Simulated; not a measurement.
# armchair MoSe2 nanoribbon (N = 9, bare edges): bands under strain

Wanted: the relaxed geometry and the bands of the armchair MoSe2 nanoribbon (N = 9, bare edges).

Calculated with an electronic-structure code; DFT PBE, plane waves, PAW; relaxation of a wire's period, in the first sound run; inputs show where later runs differ.

## (1) Starting point

The cell holds 27 atoms: 9 Mo and 18 Se. Cell: a = 20.280 Å, b = 10.340 Å, c = 5.750 Å, α = 90.0°, β = 90.0°, γ = 90.0°. Vacuum lies along a and b. The structure's axis is c.

## (2) Relaxation of atoms and period

Band widths follow the bond lengths, so the wire is relaxed first. The atoms and the third cell vector are free; the box across stays fixed as vacuum. Moments are seeded so that a magnetic state can form if it lies lower. A Fermi-Dirac smearing is set since the result may be a metal. The pressure printed is a third of the stress's trace over the whole box, vacuum included; only the stress along the axis is relaxed.

input.yaml reads:

```yaml
crystal:
  lattice:
    - [20.28, 0.0, 0.0]
    - [0.0, 10.34, 0.0]
    - [0.0, 0.0, 5.7504086811]
  atoms:
    - { symbol: Mo, position: [0.172583826, 0.5, 0.0], spin: 0.3 }
    - { symbol: Mo, position: [0.336291913, 0.5, 0.0] }
    - { symbol: Mo, position: [0.5, 0.5, 0.0] }
    - { symbol: Mo, position: [0.663708087, 0.5, 0.0] }
    - { symbol: Mo, position: [0.827416174, 0.5, 0.0], spin: 0.3 }
    - { symbol: Se, position: [0.172583826, 0.661508704, 0.333333333] }
    - { symbol: Se, position: [0.172583826, 0.338491296, 0.333333333] }
    - { symbol: Se, position: [0.336291913, 0.661508704, 0.333333333] }
    - { symbol: Se, position: [0.336291913, 0.338491296, 0.333333333] }
    - { symbol: Se, position: [0.5, 0.661508704, 0.333333333] }
    - { symbol: Se, position: [0.5, 0.338491296, 0.333333333] }
    - { symbol: Se, position: [0.663708087, 0.661508704, 0.333333333] }
    - { symbol: Se, position: [0.663708087, 0.338491296, 0.333333333] }
    - { symbol: Se, position: [0.827416174, 0.661508704, 0.333333333] }
    - { symbol: Se, position: [0.827416174, 0.338491296, 0.333333333] }
    - { symbol: Mo, position: [0.25443787, 0.5, 0.5] }
    - { symbol: Mo, position: [0.418145957, 0.5, 0.5] }
    - { symbol: Mo, position: [0.581854043, 0.5, 0.5] }
    - { symbol: Mo, position: [0.74556213, 0.5, 0.5] }
    - { symbol: Se, position: [0.25443787, 0.661508704, 0.833333333] }
    - { symbol: Se, position: [0.25443787, 0.338491296, 0.833333333] }
    - { symbol: Se, position: [0.418145957, 0.661508704, 0.833333333] }
    - { symbol: Se, position: [0.418145957, 0.338491296, 0.833333333] }
    - { symbol: Se, position: [0.581854043, 0.661508704, 0.833333333] }
    - { symbol: Se, position: [0.581854043, 0.338491296, 0.833333333] }
    - { symbol: Se, position: [0.74556213, 0.661508704, 0.833333333] }
    - { symbol: Se, position: [0.74556213, 0.338491296, 0.833333333] }
magnetization:
  spin_polarized: true
kpoints:
  mp_grid: { grid: [1, 1, 14] }
scf:
  occupations: { method: fermi_dirac, width: 0.05 }
hamiltonian:
  xc: pbe
relax:
  cell: { fix: [a, b, alpha, beta, gamma] }
  max_steps: 45
  f_tol: 0.03
```

Launch:

```bash
$ dft run input.yaml --threads 4 --pin off --max-ram 16384MiB --backend cpu --events-out ev --progress --plain --runs-dir out
```

Numbers of over 12 decimals in the logs are rounded to 6 here.

Output:

```text
Engine: dft, aarch64-unknown-linux-gnu
Pseudopotentials: kind: paw
Pseudopotential: Mo, paw, valence charge 14, recommended cutoff 420 eV (normal), Mo.paw
Pseudopotential: Se, paw, valence charge 16, recommended cutoff 420 eV (normal), Se.paw
Functional definition: PBE
  parameter kappa = 0.804
  parameter beta = 0.066725
  exchange = pbe_x(kappa = kappa, mu = beta*pi^2/3)
  correlation = pbe_c(beta = beta)
Crystal: 27 atoms, lattice volume = 1205.833 Å³
Basis set: ecut = 420 eV, 23587 PW (Γ), exchange–correlation on 288×144×80 points (8 copies of the dense FFT grid, shifted against one another)
Bands: 249, of which v1, the nominal top of the filled ones, is band 207 counted from 1 (206 counted from 0)
Symmetry: 4 space group operations
Space group: Pmm2 (ITA 25), of the structure as read, at distance tolerance 1.1e-4 Å
Magnetic group: BNS 25.57 (UNI 155), of the structure as read, at distance tolerance 1.1e-4 Å
k-points: 8 of 14 (time reversal used)
Non-local potential: Mo, projectors of the file, l = 0: 3, l = 1: 2, l = 2: 2, l = 3: 1
Non-local potential: Se, projectors of the file, l = 0: 2, l = 1: 2, l = 2: 3, l = 3: 1
PAW form: soft (Blöchl's): semilocal exchange-correlation on the pseudo side does not see the compensation charge
PAW one-centre angular grid: Mo, 590 points (default); XC on 64 Gauss nodes
PAW one-centre angular grid: Se, 590 points (default); XC on 64 Gauss nodes
Initial density: superposition of atomic densities (neutral atoms: chi_scale 0, normalization atom)
Starting moments: Σ|m| = 0.6 μB on 2 of 27 sites
Initial wavefunctions: pseudopotential atomic-orbital guess
Functional: x = pbe(κ = 0.804, μ = 0.219515), c = pbe(β = 0.066725)
SCF iter   1: F=—  HF=-143067.814068 eV  |F-HF|=—  |Δ(HF+E_count)|=         —  Δρ=2.48e-2 (↑2.48e-2 ↓2.43e-2)  dr2=4.83e1  dr2_m=6.27e-3  M=0.187 μB ∫|m|=0.615 μB  β_m=0.30  ethr=3.10e-3  ⟨swp⟩=6.6  Hψ=14487  notcnv=0  defer=42
Mixer restart at iter 1: flushing history
preconditioner: auto → LDOS  [metal: Δε(μ)=0.057 eV  Ē_g=8.210 eV  σ=0.050 eV  W_gap=0.28  n_scr=244 (ndim 8)  ℏωp=13.6 eV  f_vac=0.493  D(μ)=3.59/eV (n_scr^D=10)]
spin=Collinear: LDOS preconditioning applied to the charge; magnetization (m = ρ↑ − ρ↓) channel mixes plain (no charge-response kernel on spin).
SCF iter   2: F=—  HF=-143059.784604 eV  |F-HF|=—  |Δ(HF+E_count)|=    8.03e0  Δρ=1.08e-2 (↑1.08e-2 ↓1.06e-2)  dr2=1.49e1  dr2_m=4.29e-3  M=0.064 μB ∫|m|=0.652 μB  β_m=0.30  ethr=3.10e-3  ⟨swp⟩=3.0  Hψ=7552  notcnv=0  defer=423
preconditioner: auto → Resta (q_TF=auto, 2.283 Å⁻¹)  ε∞=4.2  [insulator: Δε(μ)=0.201 eV  Ē_g=7.621 eV  σ=0.050 eV  W_gap=0.76  n_scr=244 (ndim 8)  ℏωp=13.6 eV  f_vac=0.499  D(μ)=1.51/eV (n_scr^D=2)  ε∞_Penn≈4.2  vacuum switching on, ρ_ref=4.2e-3 e/Å³]
spin=Collinear: Resta preconditioning applied to the charge; magnetization (m = ρ↑ − ρ↓) channel mixes plain (no charge-response kernel on spin).
SCF iter   3: F=—  HF=-143058.469597 eV  |F-HF|=—  |Δ(HF+E_count)|=    1.32e0  Δρ=7.38e-3 (↑7.38e-3 ↓7.34e-3)  dr2=3.58e0  dr2_m=1.95e-3  M=0.119 μB ∫|m|=0.625 μB  β_m=0.40  ethr=3.10e-3  ⟨swp⟩=2.9  Hψ=5132  notcnv=0  defer=344
SCF iter   4: F=—  HF=-143057.942092 eV  |F-HF|=—  |Δ(HF+E_count)|=   5.28e-1  Δρ=4.82e-3 (↑4.82e-3 ↓4.78e-3)  dr2=2.88e0  dr2_m=7.26e-4  M=0.129 μB ∫|m|=0.591 μB  β_m=0.37  ethr=8.64e-4  ⟨swp⟩=2.4  Hψ=5297  notcnv=0  defer=344
SCF iter   5: F=—  HF=-143057.675408 eV  |F-HF|=—  |Δ(HF+E_count)|=   2.67e-1  Δρ=2.04e-3 (↑2.01e-3 ↓2.04e-3)  dr2=2.61e-1  dr2_m=4.20e-4  M=0.098 μB ∫|m|=0.583 μB  β_m=0.42  ethr=6.97e-4  ⟨swp⟩=2.0  Hψ=4867  notcnv=0  defer=352
SCF iter   6: F=—  HF=-143057.676717 eV  |F-HF|=—  |Δ(HF+E_count)|=         —  Δρ=1.03e-3 (↑9.07e-4 ↓1.03e-3)  dr2=6.42e-2  dr2_m=1.95e-3  M=0.070 μB ∫|m|=0.418 μB  β_m=0.42  ethr=6.30e-5  ⟨swp⟩=2.0  Hψ=5302  notcnv=0  defer=352
SCF iter   7: F=—  HF=-143057.678916 eV  |F-HF|=—  |Δ(HF+E_count)|=   2.20e-3  Δρ=5.68e-4 (↑5.68e-4 ↓4.84e-4)  dr2=1.27e-2  dr2_m=1.19e-3  M=0.055 μB ∫|m|=0.373 μB  β_m=0.53  ethr=1.55e-5  ⟨swp⟩=2.0  Hψ=4886  notcnv=0  defer=352
SCF iter   8: F=—  HF=-143057.682479 eV  |F-HF|=—  |Δ(HF+E_count)|=   3.56e-3  Δρ=4.08e-4 (↑3.85e-4 ↓4.08e-4)  dr2=1.02e-2  dr2_m=6.94e-4  M=0.048 μB ∫|m|=0.324 μB  β_m=0.63  ethr=3.06e-6  ⟨swp⟩=2.0  Hψ=5216  notcnv=0  defer=352
SCF iter   9: F=—  HF=-143057.684858 eV  |F-HF|=—  |Δ(HF+E_count)|=   2.38e-3  Δρ=3.76e-4 (↑3.47e-4 ↓3.76e-4)  dr2=1.41e-2  dr2_m=2.78e-4  M=0.036 μB ∫|m|=0.247 μB  β_m=0.48  ethr=2.47e-6  ⟨swp⟩=2.0  Hψ=5026  notcnv=0  defer=352
SCF iter  10: F=—  HF=-143057.683775 eV  |F-HF|=—  |Δ(HF+E_count)|=   1.08e-3  Δρ=1.64e-4 (↑1.64e-4 ↓1.43e-4)  dr2=3.41e-4  dr2_m=1.85e-4  M=0.030 μB ∫|m|=0.217 μB  β_m=0.68  ethr=2.47e-6  ⟨swp⟩=2.0  Hψ=4410  notcnv=0  defer=352
SCF iter  11: F=—  HF=-143057.683982 eV  |F-HF|=—  |Δ(HF+E_count)|=   2.06e-4  Δρ=9.68e-5 (↑9.68e-5 ↓8.85e-5)  dr2=5.10e-5  dr2_m=8.87e-5  M=0.021 μB ∫|m|=0.152 μB  β_m=0.84  ethr=8.25e-8  ⟨swp⟩=2.1  Hψ=7358  notcnv=0  defer=352
SCF iter  12: F=—  HF=-143057.684121 eV  |F-HF|=—  |Δ(HF+E_count)|=   1.39e-4  Δρ=8.60e-5 (↑8.27e-5 ↓8.60e-5)  dr2=4.12e-4  dr2_m=4.58e-5  M=0.015 μB ∫|m|=0.110 μB  β_m=0.84  ethr=1.23e-8  ⟨swp⟩=3.0  Hψ=7714  notcnv=0  defer=352
SCF iter  13: F=—  HF=-143057.684173 eV  |F-HF|=—  |Δ(HF+E_count)|=   5.20e-5  Δρ=6.26e-5 (↑5.45e-5 ↓6.26e-5)  dr2=2.89e-4  dr2_m=1.46e-5  M=0.009 μB ∫|m|=0.064 μB  β_m=0.76  ethr=1.23e-8  ⟨swp⟩=2.9  Hψ=7545  notcnv=0  defer=352
SCF iter  14: F=—  HF=-143057.684178 eV  |F-HF|=—  |Δ(HF+E_count)|=   5.28e-6  Δρ=3.87e-5 (↑3.87e-5 ↓3.02e-5)  dr2=1.14e-4  dr2_m=5.58e-6  M=0.006 μB ∫|m|=0.041 μB  β_m=0.66  ethr=1.23e-8  ⟨swp⟩=2.3  Hψ=7365  notcnv=0  defer=352
SCF iter  15: F=—  HF=-143057.684185 eV  |F-HF|=—  |Δ(HF+E_count)|=   7.19e-6  Δρ=3.15e-5 (↑3.15e-5 ↓2.96e-5)  dr2=1.48e-4  dr2_m=2.31e-6  M=0.004 μB ∫|m|=0.026 μB  β_m=0.49  ethr=1.23e-8  ⟨swp⟩=2.0  Hψ=5719  notcnv=0  defer=352
SCF iter  16: F=—  HF=-143057.684180 eV  |F-HF|=—  |Δ(HF+E_count)|=   5.57e-6  Δρ=1.29e-5 (↑1.29e-5 ↓1.24e-5)  dr2=8.33e-6  dr2_m=9.97e-7  M=0.002 μB ∫|m|=0.016 μB  β_m=0.66  ethr=1.23e-8  ⟨swp⟩=2.0  Hψ=5236  notcnv=0  defer=352
SCF iter  17: F=—  HF=-143057.684181 eV  |F-HF|=—  |Δ(HF+E_count)|=   1.93e-6  Δρ=8.47e-6 (↑7.74e-6 ↓8.47e-6)  dr2=3.50e-6  dr2_m=4.47e-7  M=0.001 μB ∫|m|=0.010 μB  β_m=0.67  ethr=2.01e-9  ⟨swp⟩=2.0  Hψ=7350  notcnv=0  defer=352
[...]
SCF iter   3: F=—  HF=-143058.568634 eV  |F-HF|=—  |Δ(HF+E_count)|=   1.21e-8  Δρ=7.19e-7 (↑7.18e-7 ↓7.19e-7)  dr2=2.26e-8  dr2_m=1.10e-12  M=-0.000 μB ∫|m|=0.000 μB  β_m=0.52  ethr=5.39e-12  ⟨swp⟩=2.6  Hψ=7557  notcnv=0
SCF iter   4: F=—  HF=-143058.568634 eV  |F-HF|=—  |Δ(HF+E_count)|=   1.46e-9  Δρ=3.11e-7 (↑3.08e-7 ↓3.11e-7)  dr2=6.71e-9  dr2_m=7.10e-13  M=-0.000 μB ∫|m|=0.000 μB  β_m=0.51  ethr=5.39e-12  ⟨swp⟩=2.0  Hψ=4300  notcnv=0
SCF iter   5: F=—  HF=-143058.568634 eV  |F-HF|=—  |Δ(HF+E_count)|=  3.49e-10  Δρ=1.21e-7 (↑1.18e-7 ↓1.21e-7)  dr2=9.15e-10  dr2_m=5.01e-13  M=-0.000 μB ∫|m|=0.000 μB  β_m=0.49  ethr=1.62e-12  ⟨swp⟩=1.9  Hψ=4050  notcnv=0
SCF iter   6: F=—  HF=-143058.568634 eV  |F-HF|=—  |Δ(HF+E_count)|=  1.75e-10  Δρ=5.05e-8 (↑4.84e-8 ↓5.05e-8)  dr2=2.29e-10  dr2_m=4.88e-13  M=-0.000 μB ∫|m|=0.000 μB  β_m=0.48  ethr=1.00e-12  ⟨swp⟩=1.0  Hψ=3984  notcnv=0
SCF iter   7: F=-143058.568634 eV  HF=-143058.568634 eV  |F-HF|=2.04e-10  |Δ(HF+E_count)|=  2.91e-11  Δρ=2.87e-8 (↑2.87e-8 ↓2.35e-8)  dr2=5.64e-11  dr2_m=1.62e-13  M=-0.000 μB ∫|m|=0.000 μB  ethr=1.00e-12  ⟨swp⟩=2.0  Hψ=9328  notcnv=0
the starting moments were not kept: the SCF closed with an absolute magnetisation of 7.8e-6 μB, where they sum to 0.6 μB in size (2 sites). That is at most 0.1 of that sum. Measured as dr2_m measures the in/out step, that magnetisation stands 2.5e-12 eV from none, at or under the dr2_threshold of 2.7e-10 eV: it is no larger than a step whose dr2_m would equal this threshold.
SCF 8 converged in 7 iterations: F = -143058.568634 eV  dr2 = 5.64e-11
relax step   8: F+E_penalty+E_count = -143058.56863354 eV  Δ(F+E_penalty+E_count) = +5.071e-4 eV  max|allowed force component| = 1.094e-2 eV/Å  Δτ_max = 0.0000 Å  P = +0.020 GPa  Ω = 1197.210 Å³  fix = [a, b, alpha, beta, gamma]  reactions: a -0.015, b +0.073 GPa  stress off target by 2.12e-3 GPa on what of the cell is left free  SCF on the basis re-selected at this cell (its energy is not comparable with the rows above)  (7 SCF iters)
basis re-selected at this cell: Δ(F+E_penalty+E_count) = +5.071e-4 eV, ΔP = +0.000 GPa vs the last step (what re-selecting the basis moved, of the pressure what is left beyond the Pulay correction that the steps carried, after the strain that the cell walked since its last selection, with what the two solves' SCF thresholds leave and, on support functions, any second-order correction that the steps lacked; it is no m [...]
SCF converged after 7 iterations
Magnetization: -0.0000 μB (207.0000 up, 207.0000 down)
Absolute magnetization: 0.0000 μB (∫|ρ↑−ρ↓|, with the PAW one-centre terms)
Spin contamination: 0.0000 ħ² per cell (⟨S²⟩ above its minimum at these occupations)
Per-site moments (μB) at R_I (Å): [(-1.2696376993529975e-6, 1.005741), (1.01635749315035e-7, 1.047881), (-2.689293165385317e-8, 1.046030), (1.0163574947849296e-7, 1.047881), (-1.2696376993157361e-6, 1.005741), (3.2355842208149316e-7, 1.005741), (3.235584219708322e-7, 1.005741), (-4.352999805396722e-10, 1.048647), (-4.3530018276094237e-10, 1.048647), (6.23028650927655e-10, 1.046030), (6.230283893641141e-10, 1.046030), [...]
Free energy (F): -143058.568634 eV
Harris-Foulkes:  -143058.568634 eV  (|F-HF|=2.04e-10)
Internal energy: -143058.552095 eV  (E = F + TS)
E sigma→0 (E₀):  -143058.560364 eV
Entropy (-TS):   -0.016538 eV (-0.613 meV/atom)
Fermi energy:    2.917810 eV
--- Per-component energies (eV) ---
  E_band       = -11187.761727
  E_kinetic    = 6096.176963
  E_local      = -182354.979380  (includes V_loc(G=0)·N_el)
  E_nonlocal   = -9429.388984
  E_hartree    = 87840.663739
  E_xc         = -3522.229912
  E_vxc        = -3821.197590  (∫ρ·V_xc dr)
  E_paw        = -63217.993357  (= ΣΔE_a)
  E_vpaw       = 2640.309475  (= ΣTr[D̂ρ^β])
  E_aug_tail   = -0.010190  (compensation charges beyond the density's cutoff)
  E_ewald      = 21529.209027
  E_smearing   = -0.016538  (= −TS)
  E_closure    = 0.000000  (closes the sum)
  Σ components = -143058.568634   (vs F -143058.568634, Δ=0.00e0)
--- Forces (eV/Å), atoms counted from 1 ---
  atom   1  Mo     0.01094471     0.00000000    -0.00025943
  atom   2  Mo    -0.00056163     0.00000000     0.00166770
  atom   3  Mo     0.00000000     0.00000000    -0.00854234
  atom   4  Mo     0.00056163     0.00000000     0.00166770
  atom   5  Mo    -0.01094471     0.00000000    -0.00025943
  atom   6  Se     0.00097643    -0.00108735    -0.00407158
  atom   7  Se     0.00097643     0.00108735    -0.00407158
  atom   8  Se     0.00046536     0.00106150     0.00094522
  atom   9  Se     0.00046536    -0.00106150     0.00094522
  atom  10  Se    -0.00000000     0.00179751    -0.00026646
  atom  11  Se    -0.00000000    -0.00179751    -0.00026646
  atom  12  Se    -0.00046536     0.00106150     0.00094522
  atom  13  Se    -0.00046536    -0.00106150     0.00094522
  atom  14  Se    -0.00097643    -0.00108735    -0.00407158
  atom  15  Se    -0.00097643     0.00108735    -0.00407158
  atom  16  Mo     0.00835482     0.00000000     0.00401557
  atom  17  Mo     0.00284269     0.00000000     0.00660128
  atom  18  Mo    -0.00284269     0.00000000     0.00660128
  atom  19  Mo    -0.00835482     0.00000000     0.00401557
  atom  20  Se    -0.00687608    -0.00062794    -0.00371222
  atom  21  Se    -0.00687608     0.00062794    -0.00371222
  atom  22  Se    -0.00277184     0.00460199     0.00309437
  atom  23  Se    -0.00277184    -0.00460199     0.00309437
  atom  24  Se     0.00277184     0.00460199     0.00309437
  atom  25  Se     0.00277184    -0.00460199     0.00309437
  atom  26  Se     0.00687608    -0.00062794    -0.00371222
  atom  27  Se     0.00687608     0.00062794    -0.00371222
  max |Σ_I F_I| component: 1.86e-6 eV/Å
--- Stress (GPa, compression-positive) ---
       -0.014984       0.000000       0.000000
        0.000000       0.073401       0.000000
        0.000000       0.000000       0.002124
  P = ⅓ Tr σ = 0.0202 GPa (0.202 kbar)
--- Relaxed structure (7 steps of the walk, 6 accepted, 1 SCFs on fresh bases) ---
  F+E_penalty+E_count = -143058.56863354 eV   max|allowed force component| = 1.094e-2 eV/Å   (the final SCF, on the basis selected at the relaxed cell)
  cell:  # Å, volume = 1197.2098 Å³
    - [20.28, 0.0, 0.0]
    - [0.0, 10.34, 0.0]
    - [0.0, 0.0, 5.709286]
  atoms:
    - { symbol: Mo, position: [0.190364, 0.500000, 0.025859] }
    - { symbol: Mo, position: [0.334789, 0.500000, -0.012506] }
    - { symbol: Mo, position: [0.5, 0.500000, 0.000945183] }
    - { symbol: Mo, position: [0.665211, 0.500000, -0.012506] }
    - { symbol: Mo, position: [0.809636, 0.500000, 0.025859] }
    - { symbol: Se, position: [0.168017, 0.660186, 0.329024] }
    - { symbol: Se, position: [0.168017, 0.339814, 0.329024] }
    - { symbol: Se, position: [0.333543, 0.655442, 0.332447] }
    - { symbol: Se, position: [0.333543, 0.344558, 0.332447] }
    - { symbol: Se, position: [0.5, 0.663035, 0.332747] }
    - { symbol: Se, position: [0.5, 0.336965, 0.332747] }
    - { symbol: Se, position: [0.666457, 0.655442, 0.332447] }
    - { symbol: Se, position: [0.666457, 0.344558, 0.332447] }
    - { symbol: Se, position: [0.831983, 0.660186, 0.329024] }
    - { symbol: Se, position: [0.831983, 0.339814, 0.329024] }
    - { symbol: Mo, position: [0.249177, 0.500000, 0.518224] }
    - { symbol: Mo, position: [0.418992, 0.500000, 0.499125] }
    - { symbol: Mo, position: [0.581008, 0.500000, 0.499125] }
    - { symbol: Mo, position: [0.750823, 0.500000, 0.518224] }
    - { symbol: Se, position: [0.255404, 0.673166, 0.824275] }
    - { symbol: Se, position: [0.255404, 0.326834, 0.824275] }
    - { symbol: Se, position: [0.418363, 0.661699, 0.832293] }
    - { symbol: Se, position: [0.418363, 0.338301, 0.832293] }
    - { symbol: Se, position: [0.581637, 0.661699, 0.832293] }
    - { symbol: Se, position: [0.581637, 0.338301, 0.832293] }
    - { symbol: Se, position: [0.744596, 0.673166, 0.824275] }
    - { symbol: Se, position: [0.744596, 0.326834, 0.824275] }
```

Elapsed: 40 min, on 4 threads of Arm Neoverse V2, shared host; peak memory 6.6 GiB.

The steps of the relaxation:

| step | energy less that of the first step (eV) | largest force component (eV/Å) | pressure (GPa) | volume (Å³) |
| --- | --- | --- | --- | --- |
| 1 | 0.0000 | 1.7952 | -0.87 | 1205.83 |
| 2 | -0.6422 | 0.4480 | 0.33 | 1194.35 |
| 3 | -0.8198 | 0.1806 | 0.19 | 1189.79 |
| 4 | -0.8723 | 0.1469 | -0.03 | 1195.96 |
| 5 | -0.8815 | 0.1400 | 0.00 | 1196.56 |
| 6 | -0.8814 | 0.1496 | 0.03 | 1196.89 |
| 7 | -0.8850 | 0.0110 | 0.02 | 1197.21 |
| 8* | -0.8845 | 0.0109 | 0.02 | 1197.21 |

Relaxation steps marked * repeat the geometry before them on a plane-wave basis chosen anew for their cell, so energy and pressure can jump there. Relaxation step 6 was tried and not accepted.

The run keeps the 4 symmetry operations that it works with, so distortions that break them were not tested.

| cell as run | before | after | change |
| --- | --- | --- | --- |
| c (Å) | 5.750 | 5.709 | -0.7 % |

The atoms that moved most (Å, along periodic axes as changes of fractional coordinates times the final cell, across vacuum about the mean position):

| atom | dx | dy | dz | length |
| --- | --- | --- | --- | --- |
| Mo5 | -0.361 | 0.000 | 0.148 | 0.390 |
| Mo1 | 0.361 | 0.000 | 0.148 | 0.390 |
| Mo19 | 0.107 | 0.000 | 0.104 | 0.149 |
| Mo16 | -0.107 | 0.000 | 0.104 | 0.149 |
| Se20 | 0.020 | 0.121 | -0.052 | 0.133 |
| Se26 | -0.020 | 0.121 | -0.052 | 0.133 |
| Se21 | 0.020 | -0.121 | -0.052 | 0.133 |
| Se27 | -0.020 | -0.121 | -0.052 | 0.133 |

Numbers from this step:

- energy at zero smearing: -143058.5604 eV
- cell length along the wire: 5.709 Å

The cell's length comes to 5.709 Å with no moment.

(Part 1 of 4 ends here.)

[Logs are printed without paths, hosts, clocks, repeated set-up lines and the standing remarks that a program may print on its own settings, such as how far it seeks lower states.]

[Hosts, paths, dates, database ids (printed as entryN), source tags and the programs' standing remarks are cut or masked in the printed files.]
